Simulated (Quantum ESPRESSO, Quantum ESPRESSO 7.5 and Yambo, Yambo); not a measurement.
# Excitons of SnSe2 (1T monolayer) on ever denser meshes

Wanted: excitons and ε₂ of SnSe2 (1T monolayer), with cost.

Main program and level: Quantum ESPRESSO 7.5 and Yambo 5.3.0; PBE and many-body steps on it, plane waves.

**1. Starting point**

The cell holds 3 atoms: 1 Sn and 2 Se. Cell: a = 3.873 Å, b = 3.873 Å, c = 15.000 Å, α = 90.0°, β = 90.0°, γ = 120.0°. Vacuum lies along c.

The structure was relaxed with PBE. The runs that relaxed it are not among those shown.

**2. Empty states on the mesh, 6×6×1 mesh, 126 bands**

This step: Quantum ESPRESSO 7.5; DFT, PBE, plane waves, norm-conserving pseudopotentials.

The sums over transitions need many empty states on a uniform mesh; this step solves for them.

pw.in

```
&control
  calculation = 'nscf'
  prefix = 'x'
  outdir = 'o'
  pseudo_dir = 'pseudo'
/
&system
  ibrav = 0
  nat = 3
  ntyp = 2
  ecutwfc = 104.0
  nbnd = 126
  force_symmorphic = .true.
/
&electrons
  conv_thr = 1e-9
  electron_maxstep = 80
  diago_full_acc = .true.
  diago_thr_init = 5e-6
/
ATOMIC_SPECIES
  Sn 118.71 Sn.upf
  Se 78.971 Se.upf
CELL_PARAMETERS angstrom
  3.8732937303 -0.0000000001 0.0000000000
  -1.9366468651 3.3543707668 0.0000000000
  0.0000000000 0.0000000000 15.0000000000
ATOMIC_POSITIONS crystal
  Sn 0.0000000000 0.0000000000 0.5000000000
  Se 0.3333333333 0.6666666667 0.6063661892
  Se 0.6666666667 0.3333333333 0.3936338108
K_POINTS automatic
  6 6 1 0 0 0
```

The run is started by

```sh
$ OMP_NUM_THREADS=1 mpirun -n 8 pw.x -nk 4 -in pw.in > pw.out
```

Log:

```text
Program PWSCF v.7.5 starts

     This program is part of the open-source Quantum ESPRESSO suite
     for quantum simulation of materials; please cite
         "P. Giannozzi et al., J. Phys.:Condens. Matter 21 395502 (2009);
         "P. Giannozzi et al., J. Phys.:Condens. Matter 29 465901 (2017);
         "P. Giannozzi et al., J. Chem. Phys. 152 154105 (2020);
     in publications or presentations arising from this work. More details at

     Atomic positions and unit cell read from directory:
     o/x.save/

     Message from routine setup:
[...]
20.6263  20.8093  21.0571  21.2159  21.6908  21.8669  22.4253  22.5133
     [... 4 further rows ...]
    32.6469  32.6887  33.1702  33.2932  33.3678  33.4839  33.5796  33.6396
    33.8729  34.2216  34.5258  34.7495  35.0667  35.1487

          k =-0.0000-0.5774 0.0000 ( 23560 PWs)   bands (ev):

     [... further k-points ...]

     highest occupied, lowest unoccupied level (ev):     0.1302    0.9237

     XML data file, pseudopotentials, collected wavefunctions

=------------------------------------------------------------------------------=
   JOB DONE.
=------------------------------------------------------------------------------=
```

Run time: 24 s. Hardware: 8 MPI ranks of Intel Xeon 6975P-C (Granite Rapids), shared host; peak memory 1.6 GiB; 3.2 min of CPU time.

Numbers from this step:

```
gap                                                           : 0.7935 eV
k of the valence top                                          : 0, 0.1667, 0
k of the conduction bottom                                    : 0, -0.5, 0
least direct gap                                              : 1.098 eV
k points computed                                             : 7
lowest point of the top converged band, above the valence top : 34.80 eV
```

On this mesh the gap is 0.793 eV.

The density comes from a self-consistent run that is not shown.

**3. Conversion and set-up**

This step: Yambo 5.3.0; conversion and set-up on PBE, plane waves, norm-conserving pseudopotentials.

The states are converted to the many-body program's format and the q mesh is built.

The run is started by

```sh
$ (cd o/x.save; p2y > p2y.log; mv SAVE ../..); yambo > setup.log
```

Log:

```text
 Yambo, version 5.3.0

 [02] CORE Variables Setup
 =========================

  [02.01] Unit cells
  ==================

  Cell kind             :  HCP
  Atoms in the cell     :  Sn  Se
  number of Sn atoms    :  1
  number of Se atoms    :  2

  List of atomic masses
  Mass of Sn    :  118.7100
  Mass of Se    :  78.97100

  List of atomic coordinates    : [cc]
  Sn1       :   0.00000   0.00000  14.17295  order 1
  Se1       : -0.30298E-09   4.2259       17.188      order 2
  Se2       :   3.65973   2.11295  11.15790  order 3

[...]
BZ  Q-points                                      :   36

 K/Q-points units:
 rlu = crystal or reduced units; cc = cartesian coordinates; iku = interal k-units

 Q [1]          [rlu]:  0.000000  0.000000  0.000000
 Q [2]          [rlu]:  0.44728E-18  0.16667       0.0000
 Q [3]          [rlu]:  0.89455E-18  0.33333       0.0000
 Q [4]          [rlu]: -0.13418E-17 -0.50000       0.0000
 Q [5]          [rlu]:  0.166667  0.166667  0.000000
 Q [6]          [rlu]:  0.166667  0.333333  0.000000
 Q [7]          [rlu]:  0.333333  0.333333  0.000000

  [03.01] X indexes
  =================

   [03.01.01] Sigma indexes
   ========================

 [06] Game Over & Game summary
```

**4. Screening and self-energy, 6×6×1 mesh, 126 bands, screening to 108.8 eV**

G0W0 replaces the xc potential by the self-energy, built once from these orbitals. Only a window of levels is corrected, while the sums run over the empty bands that the input names.

This step: G0W0 on PBE, plane waves, norm-conserving pseudopotentials.

gw1.in

```
HF_and_locXC
gw0
dyson
ppa
em1d
rim_cut
rim_w
RandQpts= 3000000
RandGvec= 100 RL
CUTGeo= "slab z"
RandGvecW= 9 RL
EXXRLvcs= 104 Ry
VXCRLvcs= 416 Ry
Chimod= "HARTREE"
% BndsRnXp
 1 | 126 |
%
NGsBlkXp= 8 Ry
% LongDrXp
 1 | 1 | 0 |
%
% GbndRnge
 1 | 126 |
%
DysSolver= "n"
ExtendOut
PPAPntXp= 27.21138 eV
% QPkrange
 2 | 2 | 34 | 37 |
 4 | 4 | 34 | 37 |
 1 | 1 | 34 | 37 |
%
```

The run is started by

```sh
$ OMP_NUM_THREADS=2 mpirun -n 4 yambo -F gw1.in -J gw1 -C gw1 > gw1.log
```

Log:

```text
 Yambo, version 5.3.0

 [02] CORE Variables Setup
 =========================

  [... cell, symmetries and grids as in the set-up ...]

  [02.05] Energies & Occupations
  ==============================

  [X] === General ===
  [X] Electronic Temperature                        :  0.000000  0.000000 [eV K]
  [X] Bosonic    Temperature                        :  0.000000  0.000000 [eV K]
  [X] Finite Temperature mode                       : no
  [X] El. density                                   :  0.35918E+24 [cm-3]
[...]
QP @ state[ 1 ] b range                          :   34   37
  QP @ state[ 2 ] K range                          :   4   4
  QP @ state[ 2 ] b range                          :   34   37
  GF energies kind                                 : Perdew, Burke & Ernzerhof(X)+Perdew, Burke & Ernzerhof(C)
  GF WF`s kind                                     : Perdew, Burke & Ernzerhof(X)+Perdew, Burke & Ernzerhof(C)
  Xs energies kind                                 : Perdew, Burke & Ernzerhof(X)+Perdew, Burke & Ernzerhof(C)
  Xs WF`s kind                                     : Perdew, Burke & Ernzerhof(X)+Perdew, Burke & Ernzerhof(C)

 [14] Game Over & Game summary
```

Numbers from this step:

```yaml
g0w0_gap_on_the_points_computed: 1.867 eV
starting_gap_on_the_mesh: 0.7935 eV
k_of_the_valence_top: 0, 0.1667, 0
k_of_the_conduction_bottom: 0, -0.5, 0
least_direct_g0w0_gap_on_the_computed_points: 2.236 eV
```

The gap on the mesh goes from 0.79 eV to 1.87 eV, a correction of +1.07 eV.

The gap opens by 1.074 eV; the next steps shift the empty bands rigidly by 1.138 eV, the correction at the start's least direct gap. The exciton steps add spin-orbit coupling, which this shift does not hold.

**5. Empty states on the mesh, 6×6×1 mesh, 116 bands**

This step: Quantum ESPRESSO 7.5; DFT, PBE with spin-orbit coupling, plane waves, norm-conserving pseudopotentials.

Edit pw.in of step 2 so:

```diff
@@ -11,4 +11,6 @@
   ecutwfc = 104.0
-  nbnd = 126
+  nbnd = 116
   force_symmorphic = .true.
+  noncolin = .true.
+  lspinorb = .true.
 /
```

The run is started by

```sh
$ OMP_NUM_THREADS=1 mpirun -n 8 pw.x -nk 4 -in pw.in > pw.out
```

Log:

```text
[banner, memory and clock lines left out]
Program PWSCF v.7.5 starts

     Atomic positions and unit cell read from directory:
     o/x.save/

     Message from routine setup:
     using ibrav=0 with symmetry is DISCOURAGED, use correct ibrav instead

     bravais-lattice index     =            0
     lattice parameter (alat)  =       7.3195  a.u.
     unit-cell volume          =    1315.1623 (a.u.)^3
     number of atoms/cell      =            3
     number of atomic types    =            2
     number of electrons       =        70.00
[...]
-206.7703-206.7703-206.7703-206.7703-150.2447-150.2447-150.2447-150.2447
  -144.3869-144.3869-144.3869-144.3869-144.3591-144.3591-144.3591-144.3591
  -128.8892-128.8892 -89.9419 -89.9419 -82.3806 -82.3806 -82.3741 -82.3741
[...]
4.2724   4.2724   5.5308   5.5308   5.8294   5.8294   6.4732   6.4732
     [... 3 further rows ...]
    13.1904  13.1904  13.2310  13.2310  13.5663  13.5663  15.4702  15.4702
    15.5644  15.5644  15.7494  15.7494

          k =-0.0000-0.5774 0.0000 ( 23560 PWs)   bands (ev):

     [... further k-points ...]

     highest occupied, lowest unoccupied level (ev):     0.1905    0.9448

     XML data file, pseudopotentials, collected wavefunctions
```

The job ended after 33 s (8 MPI ranks; peak memory 2.6 GiB; 4.2 min of CPU time).

Numbers from this step:

- gap: 0.7542 eV
- k of the valence top: 0, 0, 0
- k of the conduction bottom: 0, -0.5, 0
- least direct gap: 1.080 eV
- k points computed: 7
- lowest point of the top converged band, above the valence top: 14.78 eV

On this mesh the gap is 0.754 eV.

The density comes from a self-consistent run that is not shown, made with spin-orbit coupling and fully relativistic files.

**6. Conversion and set-up**

This step: Yambo 5.3.0; conversion and set-up on PBE with spin-orbit coupling, plane waves, norm-conserving pseudopotentials.

The run is started by

```sh
$ (cd o/x.save; p2y > p2y.log; mv SAVE ../..); yambo > setup.log
```

Log:

```text
 Yambo, version 5.3.0

 [02] CORE Variables Setup
 =========================

  [02.01] Unit cells
  ==================

  Cell kind             :  HCP
  Atoms in the cell     :  Sn  Se
  number of Sn atoms    :  1
  number of Se atoms    :  2

  List of atomic masses
  Mass of Sn    :  118.7100
  Mass of Se    :  78.97100

  List of atomic coordinates    : [cc]
  Sn1       :   0.00000   0.00000  14.17295  order 1
  Se1       : -0.30298E-09   4.2259       17.188      order 2
  Se2       :   3.65973   2.11295  11.15790  order 3

[...]
BZ  Q-points                                      :   36

 K/Q-points units:
 rlu = crystal or reduced units; cc = cartesian coordinates; iku = interal k-units

 Q [1]          [rlu]:  0.000000  0.000000  0.000000
 Q [2]          [rlu]:  0.44728E-18  0.16667       0.0000
 Q [3]          [rlu]:  0.89455E-18  0.33333       0.0000
 Q [4]          [rlu]: -0.13418E-17 -0.50000       0.0000
 Q [5]          [rlu]:  0.166667  0.166667  0.000000
 Q [6]          [rlu]:  0.166667  0.333333  0.000000
 Q [7]          [rlu]:  0.333333  0.333333  0.000000

  [03.01] X indexes
  =================

   [03.01.01] Sigma indexes
   ========================

 [06] Game Over & Game summary
```

(Continued in part 2 of 4.)

[Paths, hosts, dates, memory and timing lines, banners, echoed tables and standing remarks are left out of the program output.]

[Logs are printed without paths, hosts, clocks, repeated set-up lines and the standing remarks that a program may print on its own settings, such as how far it seeks lower states.]

[Runs of the session that timed out or met a known fault of the program may be left out.]

[Hosts, paths, dates, database ids (printed as entryN), source tags and the programs' standing remarks are cut or masked in the printed files.]
